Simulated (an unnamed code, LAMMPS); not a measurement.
# How settings change the result for glassy 87SiO2-4ZnO-4SrO-4Na2O (mol %) (67 atoms), part 3 of 3

One fixed geometry of glassy 87SiO2-4ZnO-4SrO-4Na2O (mol %) (67 atoms) is solved on a ladder of settings. A setting counts as converged where the r.m.s. difference of forces stays under 1 % of the r.m.s. force.

unnamed code; Kohn-Sham DFT, PBE, PAW (set soft_2), plane waves.

The cell: 20 Si, 1 Zn, 1 Sr, 2 Na and 43 O. The quench rate of 50 K/ps is many orders above laboratory rates. The starting topology of bonds comes from the classical model. Sampling is at Γ alone, for a cell whose shortest periodic width is 10 Å.

So far. Step 8 (Functional LDA): Forces differ from the reference by 172 meV/Å r.m.s., 13 % of their size; the pressure by -6.5 GPa and the gap by -0.12 eV. Step 9 (Support functions medium): Forces differ from the reference by 0.60 meV/Å r.m.s., 0.046 % of their size, well within a tolerance of 1 %; the energy by -4.8 meV/atom. It took 2.3 min and 19 cycles; the reference's time can't be set against it, since the two runs asked for unlike analyses.

### Step 10. Changed: hamiltonian.dispersion = "d4"

Changed here: hamiltonian.dispersion = "d4".

This step: Kohn-Sham DFT, PBE+D4, PAW (set soft_2), plane waves (unnamed code).

input.yaml reads:

```yaml
crystal:
  lattice:
    - [9.86975, 0.0, 0.0]
    - [0.0, 9.86975, 0.0]
    - [0.0, 0.0, 9.86975]
  atoms:
    [... the 67 atom lines of step 3 ...]
kpoints:
  mp_grid: { grid: [1, 1, 1] }
hamiltonian:
  xc: pbe
  dispersion: d4
scf:
  occupations: { method: fermi_dirac, width: 0.025 }
output:
  forces: true
  stress: true
  populations: true
  dos:
    method: { smearing: { sigma: 0.1 } }
    de: 0.1
    projected: { site_lists: { Na: [Na], O: [O], Si: [Si], Sr: [Sr], Zn: [Zn] } }
  eigenvalues: true
```

Run with:

```bash
$ dft run input.yaml --threads 4 --pin off --max-ram 8192MiB --backend cpu --events-out ev --progress --plain --runs-dir out
```

Numbers of over 12 decimals in the logs are rounded to 6 here.

Output:

```text
[...]
Crystal: 67 atoms, lattice volume = 961.432 Å³
Basis set: ecut = 420 eV, 18853 PW (Γ), exchange–correlation on 144×144×144 points (8 copies of the dense FFT grid, shifted against one another)
Bands: 256, of which v1, the nominal top of the filled ones, is band 189 counted from 1 (188 counted from 0)
Symmetry: 1 space group operations
[...]
k-points: 1
[...]
SCF iter   1: F=—  HF=-47027.499437 eV  |F-HF|=—  |Δ(HF+E_count)|=         —  Δρ=2.11e-3  dr2=5.54e-2  ethr=1.77e-3  ⟨swp⟩=8.0  Hψ=1370  notcnv=0  defer=21
[...]
SCF iter   8: F=—  HF=-47027.495194 eV  |F-HF|=—  |Δ(HF+E_count)|=   5.09e-7  Δρ=5.23e-6  dr2=2.59e-7  ethr=4.16e-10  ⟨swp⟩=2.0  Hψ=379  notcnv=0  defer=60
SCF iter   9: F=-47027.495193 eV  HF=-47027.495194 eV  |F-HF|=5.31e-8  |Δ(HF+E_count)|=   1.02e-7  Δρ=2.31e-6  dr2=5.86e-8  ethr=2.65e-11  ⟨swp⟩=16.0  Hψ=1406  notcnv=0
SCF 1 converged in 9 iterations: F = -47027.495193 eV  dr2 = 5.86e-8
[...]
SCF converged after 9 iterations
Free energy (F): -47027.495193 eV
[...]
Internal energy: -47027.495193 eV  (E = F + TS)
E sigma→0 (E₀):  -47027.495193 eV
Fermi energy:    5.311683 eV
[...]
Σ components = -47027.495193   (vs F -47027.495193, Δ=0.00e0)
--- Forces (eV/Å), atoms counted from 1 ---
  atom   1  Si    -0.85438800     0.04288379    -0.97493545
  atom   2  Si    -1.55946613     2.42626904     0.09399524
  atom   3  Si    -1.15985649    -1.11168837    -1.31739545
  atom   4  Si    -0.76755976     0.08609192    -2.22560905
[...]
atom  67  O      0.17514613    -1.73484464     0.08568485
  max |Σ_I F_I| component: 3.26e-5 eV/Å
--- Stress (GPa, compression-positive) ---
        2.960512      -0.232245       0.176493
       -0.232246       7.866058       1.126436
        0.176496       1.126436       3.373287
  P = ⅓ Tr σ = 4.7333 GPa (47.333 kbar)
--- Band table (eV) ---
[...]
--- Löwdin populations: 67 sites ---
  site symbol       q [e]
     0     Si      2.1925
     1     Si      2.2514
     2     Si      2.1899
[...]
66      O      6.7984
  spilling = 0.012640 (of n_electrons = 378.000000)
```

It took 11 s on 4 threads of Arm Neoverse V1, shared host; peak memory 1.1 GiB.

Forces differ from the reference by 21 meV/Å r.m.s., 1.7 % of their size; the pressure by -1.6 GPa.

### Step 11. What each setting buys

Each row is set against the plane-wave reference (Kohn-Sham DFT, PBE, PAW (set soft_2), plane waves; r.m.s. force component 1.29 eV/Å). Energies are set beside the reference only for runs with its functional, potentials and electron count. The program adds a Pulay correction for the finite basis to its stress, so pressure follows the cutoff otherwise than in a code without one. Times are for 4 threads of Arm Neoverse V1, shared host. The reference's time includes grids, which some other runs skip.

| run | Δ force, r.m.s. (meV/Å) | share of r.m.s. force (%) | Δ energy (meV/atom) | Δ pressure (GPa) | Δ gap (eV) | cycles | time | host memory (GiB) |
| --- | --- | --- | --- | --- | --- | --- | --- | --- |
| reference | - | - | - | - | - | 9 | 15 s | 1.1 |
| cutoff 300 eV | 21.9 | 1.69 | 292 | -0.001 | -0.0311 | 10 | 6.8 s | 0.82 |
| accuracy high | 0.015 | 0.0012 | 0 | 0 | 1.0e-4 | 12 | 13 s | 1.2 |
| functional r2SCAN (500 eV) | 131 | 10.1 | - | -4.45 | 0.531 | 10 | 30 s | 2.3 |
| functional HSE06 | 163 | 12.6 | - | -4.43 | 1.60 | 16 | 2.1 min | 2.3 |
| functional LDA | 172 | 13.3 | - | -6.52 | -0.123 | 10 | 11 s | 1.0 |
| support functions medium | 0.598 | 0.0462 | -4.82 | 0.0051 | 4.0e-4 | 19 | 2.3 min | 2.2 |
| hamiltonian.dispersion = "d4" | 21.4 | 1.65 | - | -1.56 | 0 | 9 | 11 s | 1.1 |

### Step 12. What the reference run shows

The comparisons rest on this run, so its electronic structure is set out here.

Length of the force by element:

| element | coordination | atoms | mean length of the force (eV/Å) | spread | least | most |
| --- | --- | --- | --- | --- | --- | --- |
| Na | all | 2 | 0.436 | 0.186 | 0.250 | 0.621 |
| O | all | 43 | 1.88 | 0.882 | 0.443 | 4.17 |
| Si | all | 20 | 2.58 | 0.916 | 1.32 | 5.00 |
| Sr | all | 1 | 0.347 | 0 | 0.347 | 0.347 |
| Zn | all | 1 | 0.897 | 0 | 0.897 | 0.897 |

Löwdin charges by element (they lack the spilled electrons, 0.071 e an atom on average):

| element | coordination | atoms | mean charge (e) | spread | least | most |
| --- | --- | --- | --- | --- | --- | --- |
| Na | all | 2 | 0.819 | 0.0177 | 0.801 | 0.837 |
| O | all | 43 | -0.829 | 0.0658 | -1.01 | -0.779 |
| Si | all | 20 | 1.77 | 0.0344 | 1.70 | 1.82 |
| Sr | all | 1 | 1.82 | 0 | 1.82 | 1.82 |
| Zn | all | 1 | 1.49 | 0 | 1.49 | 1.49 |

States in the cell by windows of 1 eV, zero at the Fermi level; the larger projections on atomic orbitals stand beside the total:

| from (eV) | to (eV) | total | O p | Si p |
| --- | --- | --- | --- | --- |
| -18 | -17 | 4.4 | 0.1 | 0.3 |
| -17 | -14 | 0.0 | 0.0 | 0.0 |
| -14 | -13 | 0.1 | 0.1 | 0.0 |
| -13 | -12 | 6.9 | 4.7 | 0.3 |
| -12 | -11 | 9.2 | 6.3 | 0.6 |
| -11 | -10 | 13.7 | 9.8 | 1.6 |
| -10 | -9 | 18.7 | 14.1 | 3.2 |
| -9 | -8 | 25.2 | 19.5 | 5.0 |
| -8 | -7 | 13.6 | 9.5 | 1.1 |
| -7 | -6 | 41.7 | 31.5 | 2.5 |
| -6 | -5 | 45.9 | 40.9 | 1.9 |
| -5 | -4 | 45.4 | 42.1 | 1.2 |
| -4 | -3 | 32.1 | 30.3 | 0.5 |
| -3 | -2 | 11.5 | 10.6 | 0.3 |
| -2 | -1 | 4.0 | 3.7 | 0.1 |
| -1 | 1 | 0.0 | 0.0 | 0.0 |
| 1 | 2 | 2.0 | 0.0 | 0.1 |
| 2 | 3 | 1.2 | 0.1 | 0.2 |
| 3 | 4 | 12.9 | 1.0 | 2.7 |
| 4 | 5 | 18.6 | 1.3 | 5.7 |

Between -26 and -18 eV lie 100 more states.

The levels nearest the highest filled one (over half full), pooled over k-points and spins:

| level less the highest filled one (eV) | occupation |
| --- | --- |
| -1.19 | 2 |
| -1.00 | 2 |
| -0.885 | 2 |
| -0.743 | 2 |
| -0.206 | 2 |
| 0 | 2 |
| 3.08 | 0 |
| 4.48 | 0 |
| 4.75 | 0 |
| 4.89 | 0 |
| 5.00 | 0 |
| 5.04 | 0 |

Electrostatic potential energy in the ab plane at fractional z = 0.374, with atoms of Si and Zn and Na and O within 0.2 Å of it. With pseudopotentials it is smooth inside the atoms' cores, unlike the true potential.

Ten even steps from '_' (-36 eV) to '@' (9 eV), each cell a mean:
```
@@@@@@@@@@@@@@@@@@@@@@%%%%######%%@@@@@@@@@@@@%%%%%%@@@@
@@@@@@@@@@@@@@@@@@@@@@%%%%##--__::##@@@@@@@@@@@@@@@@@@@@
@@@@@@@@@@@@@@@@@@@@@@%%%%##::__..**@@@@@@@@@@@@@@@@@@@@
@@@@@@@@@@@@@@@@@@@@@@@@@@%%##==++%%@@@@@@@@@@@@@@@@@@@@
@@@@@@@@@@@@@@@@@@@@@@@@@@@@@@@@@@@@@@@@@@@@@@@@@@%%@@@@
@@@@@@@@@@@@@@@@@@@@@@@@@@@@@@@@@@@@@@@@@@@@@@##----##@@
@@@@@@@@@@@@@@%%%%@@@@@@@@@@@@@@@@@@@@@@@@@@%%--____--@@
@@@@@@@@@@%%**++++##%%@@@@@@@@@@@@@@@@@@@@@@%%++....++@@
@@@@@@@@@@**::__..--##%%####@@@@@@@@@@@@@@@@%%%%####@@@@
@@@@@@@@@@++..____::****::..**@@@@@@@@@@@@@@@@@@@@@@@@@@
@@@@@@@@@@**::__..--##**....++@@@@@@@@@@@@@@@@@@@@@@@@@@
@@@@@@@@@@%%##++++##@@@@####@@@@@@@@@@@@@@@@@@@@%%%%%%%%
%%@@@@@@@@@@@@@@@@@@@@@@@@@@@@@@@@@@@@@@@@@@@@%%##====**
##@@@@@@@@@@@@@@@@@@@@@@@@@@@@@@@@@@@@@@@@@@@@%%==____..
##@@@@@@@@@@@@@@@@@@@@@@@@@@@@@@@@@@@@@@@@@@@@%%==____::
%%@@@@@@@@@@@@@@@@@@@@@@@@@@@@@@@@@@@@@@@@@@@@%%##++==**
@@@@@@@@@@@@@@@@@@@@@@@@@@@@@@@@@@@@@@@@@@@@@@@@%%%%%%%%
@@@@@@%%%%@@@@@@@@@@@@@@@@@@@@@@@@@@@@@@@@@@@@@@@@@@@@@@
##%%%%##%%%%@@@@@@@@@@@@@@@@@@@@@@@@@@@@@@@@%%%%%%%%##**
++%%####**++++%%@@@@@@@@@@@@@@@@@@@@@@@@@@%%##++==++++--
##%%%%##++..__==@@@@@@@@@@@@@@@@@@@@@@@@@@##==______==++
%%@@%%%%**::..++@@@@@@@@@@@@@@@@@@@@@@@@@@##::______--##
@@@@@@@@@@%%%%@@@@@@@@@@@@@@@@@@@@@@@@@@%%##==____..++%%
@@@@@@@@@@@@@@@@@@@@@@@@%%%%%%@@@@@@@@@@@@%%##**++**##@@
```
Columns run along a (9.9 Å; values clipped at the 3rd and 97th percentile), rows up along b (9.9 Å). Atoms in or near the plane, at fractional coordinates: Si at (0.86, 0.10), Zn at (0.27, 0.59), Na at (0.93, 0.41), O at (0.88, 0.71).

Valence density in the ab plane at fractional z = 0.374, with atoms of Si and Zn and Na and O within 0.2 Å of it. It is the smooth field of the valence electrons, not physical close to the nuclei.

Ten steps, logarithmic in the rise over the least value, from '0' (0 e/Å³) to '9' (26 e/Å³), each cell a mean:
```
0000000000000123310011111111
0000000000001245531000001111
0000000001101256531000000000
0000000001100134421000000000
0000000000000011100000012210
0000000000000000000000135531
0000000000000000000000246642
0000011221001100000000245541
0000014773223321000000123320
0000126995235542000000001100
0001124773235542000000000000
0012212221123321000000000000
0012211000001110000000001442
1011110000000000000000004786
1000000000000000000000004786
0000000000000000000000001342
0000000000000000000000000000
1100000000000000000000000111
3211111100000000000000001234
4211244310000000000000111244
3112355420000000000001111233
1101355420000000000012210122
0000123210000000000123321111
0000000000000011100122221211
```
Columns run along a (9.9 Å), rows up along b (9.9 Å). Atoms in or near the plane, at fractional coordinates: Si at (0.86, 0.10), Zn at (0.27, 0.59), Na at (0.93, 0.41), O at (0.88, 0.71).

Mean Löwdin charges: Na +0.82, O -0.83, Si +1.77, Sr +1.82, Zn +1.49 e (they miss 1.3 % of the electrons, so they add up to more than the cell's charge).

### Step 13. Local order

Bonds and neighbours are counted at the geometry of the runs.

Density 2.50 g/cm³, 14.35 Å³ an atom.

Pair distribution functions g(r), in bins of 0.2 Å:

| r (Å) | total | O-O | O-Si | O-Na | O-Sr | O-Zn | Si-Si |
| --- | --- | --- | --- | --- | --- | --- | --- |
| 1.50 | 2.37 | 0.00 | 6.15 | 0.00 | 0.00 | 0.00 | 0.00 |
| 1.70 | 2.90 | 0.00 | 7.55 | 0.00 | 0.00 | 0.00 | 0.00 |
| 1.90 | 0.14 | 0.00 | 0.00 | 0.00 | 0.00 | 7.21 | 0.00 |
| 2.10 | 0.04 | 0.00 | 0.00 | 0.94 | 0.00 | 0.00 | 0.00 |
| 2.30 | 0.13 | 0.00 | 0.00 | 2.50 | 0.00 | 1.72 | 0.00 |
| 2.50 | 1.39 | 3.17 | 0.00 | 0.67 | 2.91 | 0.00 | 0.00 |
| 2.70 | 1.75 | 3.98 | 0.06 | 2.42 | 0.00 | 0.00 | 0.00 |
| 2.90 | 0.62 | 0.59 | 0.21 | 1.06 | 3.16 | 1.04 | 1.55 |
| 3.10 | 0.82 | 0.51 | 0.19 | 1.45 | 0.00 | 0.00 | 4.20 |
| 3.30 | 0.79 | 0.63 | 0.52 | 1.60 | 0.78 | 1.66 | 1.62 |
| 3.50 | 0.78 | 0.47 | 1.20 | 0.75 | 0.00 | 1.46 | 0.00 |
| 3.70 | 0.94 | 0.70 | 1.50 | 0.34 | 0.64 | 0.00 | 0.41 |
| 3.90 | 1.35 | 0.90 | 1.91 | 0.87 | 0.57 | 1.73 | 0.88 |
| 4.10 | 1.23 | 0.66 | 1.80 | 1.08 | 2.13 | 1.64 | 0.79 |
| 4.30 | 1.01 | 0.81 | 1.43 | 0.49 | 1.46 | 0.93 | 0.50 |
| 4.50 | 0.91 | 0.95 | 0.85 | 1.99 | 0.45 | 1.33 | 0.75 |
| 4.70 | 0.93 | 1.12 | 0.51 | 1.83 | 2.00 | 1.20 | 1.21 |

A closer look about O52, picked at random: 9 atoms, nearest first, numbered in the order of the input, with positions taken from that point.

| atom | x | y | z | distance (Å) | Löwdin charge (e) | Fx | Fy | Fz (eV/Å) |
| --- | --- | --- | --- | --- | --- | --- | --- | --- |
| O52 | 0.00 | 0.00 | 0.00 | 0.00 | -0.82 | 0.84 | -0.64 | 0.04 |
| Si13 | -0.58 | 1.32 | -0.81 | 1.66 | 1.79 | 0.22 | -2.76 | 4.17 |
| Si20 | 0.08 | -1.59 | 0.49 | 1.67 | 1.78 | 0.36 | 1.94 | 0.07 |
| O26 | -1.60 | 0.67 | -1.79 | 2.49 | -0.81 | -0.91 | 1.42 | -1.75 |
| O48 | -1.19 | 2.19 | 0.38 | 2.52 | -0.82 | -0.78 | -0.07 | -0.56 |
| O31 | -0.39 | -2.46 | -0.79 | 2.61 | -0.80 | -0.49 | -1.97 | -1.02 |
| O64 | 1.65 | -1.81 | 1.03 | 2.65 | -0.78 | -3.07 | -0.09 | -1.07 |
| O27 | -1.03 | -1.78 | 1.69 | 2.66 | -0.79 | -0.10 | -0.63 | 0.79 |
| O34 | 0.51 | 2.18 | -1.54 | 2.72 | -0.82 | 1.10 | 2.42 | -1.27 |

### Step 14. What came out

| Item | Value |
| --- | --- |
| free energy per atom | -701.7482 eV/atom |
| pressure | 6.296 GPa |
| r.m.s. force component | 1.293 eV/Å |
| gap (highest filled to lowest empty level) | 3.075 eV |
| wall time of the 8 DFT runs | 5.9 min |

What this shows: Tightening the reference moves its forces by 0.0012 % with the preset high at the same cutoff, within the tolerance. No finished run tests a higher cutoff or a denser k-mesh on its own, so convergence there is open. Of the other numerical variants, support functions medium (0.046 %) stays within 1 % of the reference; cutoff 300 eV (1.7 %) lies over 1 %. Among the changes of functional, dispersion, potentials or spin set against this reference that can be judged, functional LDA moves the forces most, by 172 meV/Å r.m.s. (13 %). Left aside here: hamiltonian.dispersion = "d4" (21 meV/Å). At 67 atoms the run with support functions medium takes roughly 9.0 times the time of plane waves (whose run also made extra analyses, so the like-for-like ratio is larger), in 19 SCF cycles against 9. In energy the support functions at preset levels lie below plane waves at 420 eV. Their grid holds more waves than that cutoff, so part of the difference is likely the reference's own basis error. The gap changes by +1.60 eV with HSE06.

The highest filled and lowest empty levels differ by 3.08 eV (at Γ alone); a semilocal functional tends to put such gaps too low. In a disordered cell it changes from sample to sample, and tail or defect levels can set it.

**Limits.** The force components of 1.3 eV/Å r.m.s. hold both thermal displacement and the mismatch between the potential that made the cell and DFT. The stress is far from hydrostatic: its diagonal is 4.5, 9.4, 5.0 GPa, compression counted positive. The pressure of 6.3 GPa is that of one thermal frame, in which the classical model's bond lengths enter as well as the volume, without the kinetic term.

[Logs are printed without paths, hosts, clocks, repeated set-up lines and the standing remarks that a program may print on its own settings, such as how far it seeks lower states.]

[Hosts, paths, dates, database ids (printed as entryN), source tags and the programs' standing remarks are cut or masked in the printed files.]
